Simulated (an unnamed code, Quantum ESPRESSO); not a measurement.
# Ni(100), 5 layers, one monolayer of C on top sites: vacuum level and surface dipole, part 7 of 12

Aim: the work function of each face of Ni(100), 5 layers, one monolayer of C on top sites, and how it moves with functional, pseudopotentials and boundary condition.

Quantum ESPRESSO 7.5; plane-wave DFT, PBE, GBRV ultrasoft pseudopotentials; geometry and cross-check by the unnamed code with PAW datasets.

So far. Step 10 (Ground state: open boundaries by the effective …): The upper level is 6.526 eV against 6.523 eV from the periodic run. Step 11 (Ground state, with startingpot = atomic): The message is a late symptom: the SCF loop had diverged, with an estimated accuracy of 3.16e+04 Ry in its last cycle.

## Step 13: Self-consistent run: revPBE, GBRV ultrasoft

Level of this step: plane-wave DFT, revPBE, GBRV ultrasoft pseudopotentials made under PBE (Quantum ESPRESSO).

The run with open boundaries is repeated, now from the density of the periodic run.

The geometry stays; functional or pseudopotentials change.

gbrv-revpbe.in reads:

```
&control
  prefix = 'gbrv-revpbe'
  outdir = './out'
  pseudo_dir = './pseudo'
  calculation = 'scf'
  tprnfor = .true.
/
&system
  ibrav = 0
  nat = 6
  ntyp = 2
  ecutwfc = 40
  ecutrho = 200
  input_dft = 'revpbe'
  occupations = 'smearing'
  smearing = 'mv'
  degauss = 0.02
  assume_isolated = 'esm'
  esm_bc = 'bc1'
  nspin = 2
  starting_magnetization(1) = 0.12
/
&electrons
  conv_thr = 1e-07
  mixing_beta = 0.4
  electron_maxstep = 120
  mixing_mode = 'local-TF'
  startingpot = 'file'
/
ATOMIC_SPECIES
  Ni  58.6934  ni_pbe_v1.4.uspp.F.UPF
  C   12.0110  c_pbe_v1.2.uspp.F.UPF
CELL_PARAMETERS angstrom
  2.48901586980000 0.00000000000000 0.00000000000000
  0.00000000000000 2.48901586980000 0.00000000000000
  0.00000000000000 0.00000000000000 26.04000000000000
ATOMIC_POSITIONS crystal
  Ni  0.000000000000 0.000000000000 -0.168558319898
  Ni  0.500000000000 0.500000000000 -0.100969994298
  Ni  0.000000000000 0.000000000000 -0.033381668598
  Ni  0.500000000000 0.500000000000 0.033440695370
  Ni  -0.000000000000 0.000000000000 0.104249706540
  C   0.000000000000 0.000000000000 0.168558319898
K_POINTS automatic
  12 12 1 0 0 0
```

Command:

```console
> cp -r out/gbrv-revpbe.pre.save out/gbrv-revpbe.save
> OMP_NUM_THREADS=1 mpirun -n 4 pw.x -nk 4 -in gbrv-revpbe.in > gbrv-revpbe.out
```

The log of the run:

```text
[banner, memory and clock lines left out]
Program PWSCF v.7.5 starts
[citation notice left out]

[...]
Message from routine setup:
[...]
bravais-lattice index     =            0
     lattice parameter (alat)  =       4.7036  a.u.
     unit-cell volume          =    1088.6616 (a.u.)^3
     number of atoms/cell      =            6
     number of atomic types    =            2
     number of electrons       =        94.00
     number of Kohn-Sham states=           56
     kinetic-energy cutoff     =      40.0000  Ry
     charge density cutoff     =     200.0000  Ry
     scf convergence threshold =      1.0E-07
     mixing beta               =       0.4000
     number of iterations used =            8  local-TF  mixing
     Exchange-correlation= REVPBE
                           (   1   4   4   4   0   0   0)

     Effective Screening Medium Method
     Boundary Conditions: Vacuum-Slab-Vacuum
     total charge in unit cell        =   0.0000
     grid points for fit at edges     =        4

[...]
PseudoPot. # 1 for Ni read from file:
     ./pseudo/ni_pbe_v1.4.uspp.F.UPF
     Pseudo is Ultrasoft + core correction, Zval = 18.0
     Generated by new atomic code, or converted to UPF format
     Using radial grid of  865 points,  6 beta functions with:
                l(1) =   0
                l(2) =   0
                l(3) =   1
                l(4) =   1
                l(5) =   2
                l(6) =   2
     Q(r) pseudized with 10 coefficients,  rinner =    0.980   0.980   0.980
                                                       0.980   0.980

     PseudoPot. # 2 for C  read from file:
     ./pseudo/c_pbe_v1.2.uspp.F.UPF
     Pseudo is Ultrasoft + core correction, Zval =  4.0
     Generated by new atomic code, or converted to UPF format
     Using radial grid of  721 points,  4 beta functions with:
                l(1) =   0
                l(2) =   0
                l(3) =   1
                l(4) =   1
     Q(r) pseudized with  8 coefficients,  rinner =    1.100   1.100   1.100

     atomic species   valence    mass     pseudopotential
     Ni               18.00    58.69340     Ni( 1.00)
     C                 4.00    12.01100     C ( 1.00)

     Starting magnetic structure
     atomic species   magnetization
     Ni              0.120
     C               0.000

      8 Sym. Ops. (no inversion) found

[...]
number of k points=    28  Marzari-Vanderbilt smearing, width (Ry)=  0.0200
[...]
Dense  grid:    52065 G-vectors     FFT dimensions: (  24,  24, 225)

     Smooth grid:    37235 G-vectors     FFT dimensions: (  20,  20, 200)

     Check: negative core charge=   -0.000013
     Generating pointlists ...
     new r_m :   0.2775 (alat units)  1.3054 (a.u.) for type    1
     new r_m :   0.2775 (alat units)  1.3054 (a.u.) for type    2

     The initial density is read from file :
     ./out/gbrv-revpbe.save/charge-density

     negative rho (up, down):  3.520E-04 4.152E-04
     Starting wfcs are   69 randomized atomic wfcs

     Self-consistent Calculation

     iteration #  1     ecut=    40.00 Ry     beta= 0.40
     Davidson diagonalization with overlap
     c_bands:  3 eigenvalues not converged
     c_bands:  4 eigenvalues not converged
     c_bands:  5 eigenvalues not converged
     c_bands:  5 eigenvalues not converged
     c_bands:  4 eigenvalues not converged
     c_bands:  2 eigenvalues not converged
     c_bands:  2 eigenvalues not converged
     c_bands:  4 eigenvalues not converged
     c_bands:  2 eigenvalues not converged
     c_bands:  5 eigenvalues not converged
     c_bands:  5 eigenvalues not converged
     c_bands:  3 eigenvalues not converged
     c_bands:  2 eigenvalues not converged
     c_bands:  2 eigenvalues not converged
     ethr =  1.00E-05,  avg # of iterations = 25.4

     negative rho (up, down):  5.586E-04 5.686E-04

     total energy              =   -1727.70541108 Ry
     estimated scf accuracy    <       3.44782543 Ry

     total magnetization       =     2.36 Bohr mag/cell
     absolute magnetization    =     2.89 Bohr mag/cell

     iteration #  2     ecut=    40.00 Ry     beta= 0.40
[...]
negative rho (up, down):  6.457E-04 7.036E-04

[...]
total energy              =   -1727.67625883 Ry
     estimated scf accuracy    <       6.12069535 Ry

     total magnetization       =     2.69 Bohr mag/cell
     absolute magnetization    =     3.16 Bohr mag/cell

     iteration #  3     ecut=    40.00 Ry     beta= 0.40
[...]
negative rho (up, down):  8.453E-04 8.049E-04

[...]
total energy              =   -1727.76972248 Ry
     estimated scf accuracy    <       1.27999205 Ry

     total magnetization       =     2.70 Bohr mag/cell
     absolute magnetization    =     3.19 Bohr mag/cell

     iteration #  4     ecut=    40.00 Ry     beta= 0.40
[...]
negative rho (up, down):  1.124E-03 1.061E-03

[...]
total energy              =   -1727.77122566 Ry
     estimated scf accuracy    <       0.67390799 Ry

     total magnetization       =     2.68 Bohr mag/cell
     absolute magnetization    =     3.16 Bohr mag/cell

     iteration #  5     ecut=    40.00 Ry     beta= 0.40
[...]
negative rho (up, down):  1.303E-03 1.235E-03

[...]
total energy              =   -1727.77244714 Ry
     estimated scf accuracy    <       0.09435342 Ry

     total magnetization       =     2.74 Bohr mag/cell
     absolute magnetization    =     3.21 Bohr mag/cell

     iteration #  6     ecut=    40.00 Ry     beta= 0.40
[...]
c_bands:  2 eigenvalues not converged
     c_bands:  1 eigenvalues not converged
     c_bands:  2 eigenvalues not converged
     c_bands:  2 eigenvalues not converged
     c_bands:  1 eigenvalues not converged
     c_bands:  2 eigenvalues not converged
[...]
negative rho (up, down):  1.238E-03 1.182E-03

[...]
total energy              =   -1727.77345949 Ry
     estimated scf accuracy    <       0.00419584 Ry

     total magnetization       =     2.81 Bohr mag/cell
     absolute magnetization    =     3.27 Bohr mag/cell

[...]
iteration # 27     ecut=    40.00 Ry     beta= 0.40
[...]
negative rho (up, down):  3.531E-04 4.158E-04

[...]
total energy              =   -1727.77397848 Ry
     estimated scf accuracy    <       0.00000067 Ry

     total magnetization       =     2.82 Bohr mag/cell
     absolute magnetization    =     3.29 Bohr mag/cell

     iteration # 28     ecut=    40.00 Ry     beta= 0.40
[...]
negative rho (up, down):  3.539E-04 4.165E-04

[...]
total energy              =   -1727.77397496 Ry
     estimated scf accuracy    <       0.00000027 Ry

     total magnetization       =     2.82 Bohr mag/cell
     absolute magnetization    =     3.29 Bohr mag/cell

     iteration # 29     ecut=    40.00 Ry     beta= 0.40
[...]
negative rho (up, down):  3.571E-04 4.197E-04

[...]
total energy              =   -1727.77396674 Ry
     estimated scf accuracy    <       0.00000013 Ry

     total magnetization       =     2.82 Bohr mag/cell
     absolute magnetization    =     3.29 Bohr mag/cell

     iteration # 30     ecut=    40.00 Ry     beta= 0.40
[...]
negative rho (up, down):  3.513E-04 4.140E-04

     Magnetic moment per site  (integrated on atomic sphere of radius R)
     atom   1 (R=0.278)  charge= 14.5305  magn=  0.7523
     atom   2 (R=0.278)  charge= 14.5094  magn=  0.7112
     atom   3 (R=0.278)  charge= 14.5105  magn=  0.6812
     atom   4 (R=0.278)  charge= 14.5206  magn=  0.6038
     atom   5 (R=0.278)  charge= 14.5241  magn=  0.0767
     atom   6 (R=0.278)  charge=  1.9785  magn=  0.0106

[...]
End of self-consistent calculation

 ------ SPIN UP ------------

          k = 0.0000 0.0000 0.0000 (  4687 PWs)   bands (ev):

  -109.5447-109.4516-109.4168-109.1690-109.0756 -70.5468 -69.8851 -69.7803
   -69.7624 -69.7624 -69.7182 -69.7182 -69.5688 -69.5688 -69.5028 -69.5027
   -69.5027 -69.4638 -69.4638 -69.3241 -17.7555 -14.2103 -12.9071 -11.2987
   -10.3827 -10.1976  -9.6808  -9.2475  -9.0889  -8.8224  -8.4028  -8.1327
    -8.0384  -8.0384  -7.8278  -7.8278  -7.3110  -7.2641  -7.2641  -7.1446
    -6.9359  -6.8827  -6.6418  -6.5996  -6.5996  -6.4721  -6.3112  -6.2267
    -6.2267  -6.2042  -5.7829  -4.0822  -1.7379  -1.7379  -1.1965  -0.1122

          k = 0.0000 0.0833 0.0000 (  4689 PWs)   bands (ev):

  -109.5440-109.4506-109.4162-109.1683-109.0749 -70.5461 -69.8836 -69.7885
   -69.7623 -69.7611 -69.7261 -69.7180 -69.5770 -69.5680 -69.5108 -69.5024
   -69.5007 -69.4711 -69.4633 -69.3235 -17.6400 -14.0340 -12.7456 -11.1575
   -10.2916 -10.0888  -9.6246  -9.2065  -9.0313  -8.7868  -8.3880  -8.1609
    -8.0584  -8.0140  -7.8723  -7.8237  -7.5799  -7.3157  -7.2444  -7.0194
    -6.8930  -6.8893  -6.7817  -6.7412  -6.5990  -6.4646  -6.4289  -6.3762
    -6.2797  -6.1759  -5.3534  -3.6504  -2.2008  -1.6888  -1.0235   0.0568

[...]
the Fermi energy is    -5.5851 ev

!    total energy              =   -1727.77399352 Ry
     estimated scf accuracy    <       0.00000003 Ry
     smearing contrib. (-TS)   =       0.00050180 Ry
     internal energy E=F+TS    =   -1727.77449532 Ry

     The total energy is F=E-TS. E is the sum of the following terms:
     one-electron contribution =   28389.42745841 Ry
     hartree contribution      =  -14213.97649646 Ry
     xc contribution           =    -181.28747456 Ry
     ewald contribution        =  -15721.93798271 Ry

     total magnetization       =     2.82 Bohr mag/cell
     absolute magnetization    =     3.29 Bohr mag/cell

     convergence has been achieved in  30 iterations

     negative rho (up, down):  3.513E-04 4.140E-04

     Forces acting on atoms (cartesian axes, Ry/au):

     atom    1 type  1   force =     0.00000000    0.00000000    0.00765685
     atom    2 type  1   force =     0.00000000    0.00000000   -0.01557731
     atom    3 type  1   force =     0.00000000    0.00000000    0.00225042
     atom    4 type  1   force =     0.00000000    0.00000000   -0.00175226
     atom    5 type  1   force =     0.00000000    0.00000000    0.00135452
     atom    6 type  2   force =     0.00000000    0.00000000    0.00501499

     Total force =     0.018341     Total SCF correction =     0.001293

[...]
```

Numbers from this step:

```
free energy                                                    : -23507.5627 eV
Fermi energy                                                   : -5.585 eV
site moments                                                   : 0.7523, 0.7112, 0.6812, 0.6038, 0.0767, 0.0106 μB
vacuum line at the lower end of the cell, over the Fermi level : 4.741 eV
vacuum line at the upper end of the cell, over the Fermi level : 6.429 eV
```

The potential energy, planar mean oscillates, so the rows of the table below give means over windows of 1.74 Å about each position, cut where the curve ends. Its maxima inside the range that stand out by 2 % of the span (Å: eV): -3.5: -2.23, -1.7: -2.32, 0.0: -2.45, 1.7: -1.85, 3.7: -0.410. Its minima: -4.4: -21.4, -2.7: -21.5, -0.9: -21.3, 0.9: -21.2, 2.7: -21.4, 4.4: -10.7.

Electrostatic potential energy of an electron; zero at the Fermi level. The potential energy, planar mean by z; means over each step:

```csv
z (Å),"potential energy, planar mean (eV)"
-12.09,4.74
-10.35,4.74
-8.61,4.74
-6.87,4.59
-5.13,-5.56
-3.39,-10.9
-1.65,-11.0
0.09,-11.2
1.83,-9.98
3.57,-8.10
5.31,1.92
7.05,6.41
8.79,6.43
10.53,6.43
12.27,6.43
```

The upper face goes from 6.526 eV (PBE, GBRV) to 6.429 eV, a change of -0.096 eV.

## Step 14: Self-consistent run, with startingpot = atomic

Level of this step: plane-wave DFT, PW91, GBRV ultrasoft pseudopotentials made under PBE (Quantum ESPRESSO 7.5). input_dft overrides the functional of the files.

gbrv-pw91.try.in is the input of step 13 with these lines changed:

```diff
@@ -1,3 +1,3 @@
 &control
-  prefix = 'gbrv-revpbe'
+  prefix = 'gbrv-pw91'
   outdir = './out'
@@ -13,3 +13,3 @@
   ecutrho = 200
-  input_dft = 'revpbe'
+  input_dft = 'pw91'
   occupations = 'smearing'
@@ -27,3 +27,2 @@
   mixing_mode = 'local-TF'
-  startingpot = 'file'
 /
```

Command:

```console
> OMP_NUM_THREADS=1 mpirun -n 4 pw.x -nk 4 -in gbrv-pw91.try.in > gbrv-pw91.try.out
```

The log of the run:

```text
[banner, memory and clock lines left out]
Program PWSCF v.7.5 starts

          URL

     IMPORTANT: XC functional enforced from input :
     Exchange-correlation= PW91
                           (   1   4   2   2   0   0   0)
     Any further DFT definition will be discarded
     Please, verify this is what you really want

     Message from routine setup:
     using ibrav=0 with symmetry is DISCOURAGED, use correct ibrav instead

     G-vector sticks info

     bravais-lattice index     =            0
     lattice parameter (alat)  =       4.7036  a.u.
     unit-cell volume          =    1088.6616 (a.u.)^3
     number of atoms/cell      =            6
     number of atomic types    =            2
     number of electrons       =        94.00
     number of Kohn-Sham states=           56
     kinetic-energy cutoff     =      40.0000  Ry
     charge density cutoff     =     200.0000  Ry
     scf convergence threshold =      1.0E-07
     mixing beta               =       0.4000
     number of iterations used =            8  local-TF  mixing
     Exchange-correlation= PW91
                           (   1   4   2   2   0   0   0)

     Effective Screening Medium Method
     Boundary Conditions: Vacuum-Slab-Vacuum
     total charge in unit cell        =   0.0000
     grid points for fit at edges     =        4

     celldm(1)=   4.703558  celldm(2)=   0.000000  celldm(3)=   0.000000
     celldm(4)=   0.000000  celldm(5)=   0.000000  celldm(6)=   0.000000

     crystal axes: (cart. coord. in units of alat)
               a(1) = (   1.000000   0.000000   0.000000 )
               a(2) = (   0.000000   1.000000   0.000000 )
               a(3) = (   0.000000   0.000000  10.461966 )

     reciprocal axes: (cart. coord. in units 2 pi/alat)
               b(1) = (  1.000000  0.000000  0.000000 )
               b(2) = (  0.000000  1.000000  0.000000 )
               b(3) = (  0.000000  0.000000  0.095584 )

     PseudoPot. # 1 for Ni read from file:
     ./pseudo/ni_pbe_v1.4.uspp.F.UPF
     Pseudo is Ultrasoft + core correction, Zval = 18.0
     Generated by new atomic code, or converted to UPF format
     Using radial grid of  865 points,  6 beta functions with:
                l(1) =   0
                l(2) =   0
                l(3) =   1
                l(4) =   1
                l(5) =   2
                l(6) =   2
     Q(r) pseudized with 10 coefficients,  rinner =    0.980   0.980   0.980
                                                       0.980   0.980

     PseudoPot. # 2 for C  read from file:
     ./pseudo/c_pbe_v1.2.uspp.F.UPF
     Pseudo is Ultrasoft + core correction, Zval =  4.0
     Generated by new atomic code, or converted to UPF format
     Using radial grid of  721 points,  4 beta functions with:
                l(1) =   0
                l(2) =   0
                l(3) =   1
[...]
negative rho (up, down):  4.385E+01 4.587E+01

     total energy              =  -33140.25684903 Ry
     estimated scf accuracy    <   38756.53781133 Ry

     total magnetization       =    -0.04 Bohr mag/cell
     absolute magnetization    =     0.56 Bohr mag/cell

     iteration # 13     ecut=    40.00 Ry     beta= 0.40
     Davidson diagonalization with overlap
     c_bands:  2 eigenvalues not converged
     c_bands:  2 eigenvalues not converged
     c_bands:  1 eigenvalues not converged
     ethr =  1.00E-02,  avg # of iterations =  7.1

     negative rho (up, down):  3.613E+01 3.581E+01

     total energy              =  -40888.79884683 Ry
     estimated scf accuracy    <   41812.92586109 Ry

     total magnetization       =     0.06 Bohr mag/cell
     absolute magnetization    =     0.54 Bohr mag/cell

     iteration # 14     ecut=    40.00 Ry     beta= 0.40
     Davidson diagonalization with overlap
     c_bands:  2 eigenvalues not converged
     ethr =  1.00E-02,  avg # of iterations =  3.6

     negative rho (up, down):  3.038E+01 3.243E+01

     total energy              =  -19850.71530478 Ry
     estimated scf accuracy    <   43413.23621103 Ry

     total magnetization       =     0.12 Bohr mag/cell
     absolute magnetization    =     0.48 Bohr mag/cell

     iteration # 15     ecut=    40.00 Ry     beta= 0.40
     Davidson diagonalization with overlap
     c_bands:  1 eigenvalues not converged
     ethr =  1.00E-02,  avg # of iterations =  6.0

     negative rho (up, down):  4.543E+01 4.445E+01

     total energy              =  -38708.41883537 Ry
     estimated scf accuracy    <   39362.37361462 Ry

     total magnetization       =    -0.31 Bohr mag/cell
     absolute magnetization    =     0.60 Bohr mag/cell

     iteration # 16     ecut=    40.00 Ry     beta= 0.40
     Davidson diagonalization with overlap
     c_bands:  1 eigenvalues not converged
     c_bands:  2 eigenvalues not converged
     ethr =  1.00E-02,  avg # of iterations =  4.4

     negative rho (up, down):  2.487E+01 2.483E+01

     total energy              =   -8551.75734325 Ry
     estimated scf accuracy    <   44242.65814576 Ry

     total magnetization       =    -0.04 Bohr mag/cell
     absolute magnetization    =     0.52 Bohr mag/cell

     iteration # 17     ecut=    40.00 Ry     beta= 0.40
     Davidson diagonalization with overlap
     c_bands:  1 eigenvalues not converged
     c_bands:  1 eigenvalues not converged
     ethr =  1.00E-02,  avg # of iterations = 17.5

     negative rho (up, down):  2.690E+01 2.699E+01

     total energy              =  -13315.42880518 Ry
     estimated scf accuracy    <   42991.35827110 Ry

     total magnetization       =     0.17 Bohr mag/cell
     absolute magnetization    =     0.64 Bohr mag/cell

     iteration # 18     ecut=    40.00 Ry     beta= 0.40
     Davidson diagonalization with overlap
     ethr =  1.00E-02,  avg # of iterations =  4.2

     negative rho (up, down):  1.394E+02 1.478E+02

     total energy              =   38126.42913098 Ry
     estimated scf accuracy    <   43104.50279045 Ry

     total magnetization       =     0.21 Bohr mag/cell
     absolute magnetization    =     0.55 Bohr mag/cell

     iteration # 19     ecut=    40.00 Ry     beta= 0.40
     Davidson diagonalization with overlap
[MPI's abort notice left out]

"abort". This may have caused other processes in the application to be
terminated by signals sent by prterun (as reported here).
```

This try failed: “exit 1”.

The message is a late symptom: the SCF loop had diverged, with an estimated accuracy of 4.31e+04 Ry in its last cycle.

[end of part 7 of 12]

[Logs are printed without paths, hosts, clocks, repeated set-up lines and the standing remarks that a program may print on its own settings, such as how far it seeks lower states.]

[Hosts, paths, dates, database ids (printed as entryN), source tags and the programs' standing remarks are cut or masked in the printed files.]

[Maps of the electrostatic potential energy from the unnamed code leave out the sawtooth potential of an applied field or a dipole correction, so their vacuum need not be flat; planar profiles and work functions include it.]
